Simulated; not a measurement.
# Calculated records

```
TaSi2P4 bilayer (AB) in a perpendicular field
1.0
     3.48870    0.00000    0.00000
    -1.74435    3.02130    0.00000
     0.00000    0.00000   39.76226
P Si Ta
8 4 2
Direct
  0.00000 0.00000 0.22635
  0.33333 0.66667 0.30808
  0.33333 0.66667 0.38242
  0.00000 0.00000 0.46410
  0.33333 0.66667 0.53592
  0.66667 0.33333 0.61759
  0.66667 0.33333 0.69192
  0.33333 0.66667 0.77365
  0.33333 0.66667 0.25179
  0.33333 0.66667 0.43866
  0.66667 0.33333 0.56129
  0.66667 0.33333 0.74821
  0.00000 0.00000 0.34532
  0.33333 0.66667 0.65469
# method: plane-wave DFT, PBE-D3(BJ), built-in PAW (and 2 further levels or steps)
# program: unnamed code
# settings of one run: cutoff 420 eV, 18×18×1 k-mesh, Fermi-Dirac occupations, smearing width 0.02585 eV, 2 layers, stack TaSi2P4 bilayer (AB), PAW set soft 2
# cost: 8 runs, 20 min in all on 4 threads of Arm Neoverse V1, shared host (the runs of this entry)
# notes: The program’s warnings: xc potential rough in thin density. The first relaxation ran with spin and lost its moment, and the later runs have none; other magnetic states were not tried. Spin-orbit coupling is left out, which matters for the bands of elements this heavy. The outer anions sit over the metal atoms, one of several polytypes of such layers and not the lowest for every compound.
# gap without field: none
# work function, upper face: 5.43 eV
# equivalent conductor thickness, atoms held: 23.7 Å
```

[Logs are printed without paths, hosts, clocks, repeated set-up lines and the standing remarks that a program may print on its own settings, such as how far it seeks lower states.]

[Hosts, paths, dates, database ids (printed as entryN), source tags and the programs' standing remarks are cut or masked in the printed files.]

[Maps of the electrostatic potential energy from the program leave out the sawtooth potential of an applied field or a dipole correction, so their vacuum need not be flat; planar profiles and work functions include it.]
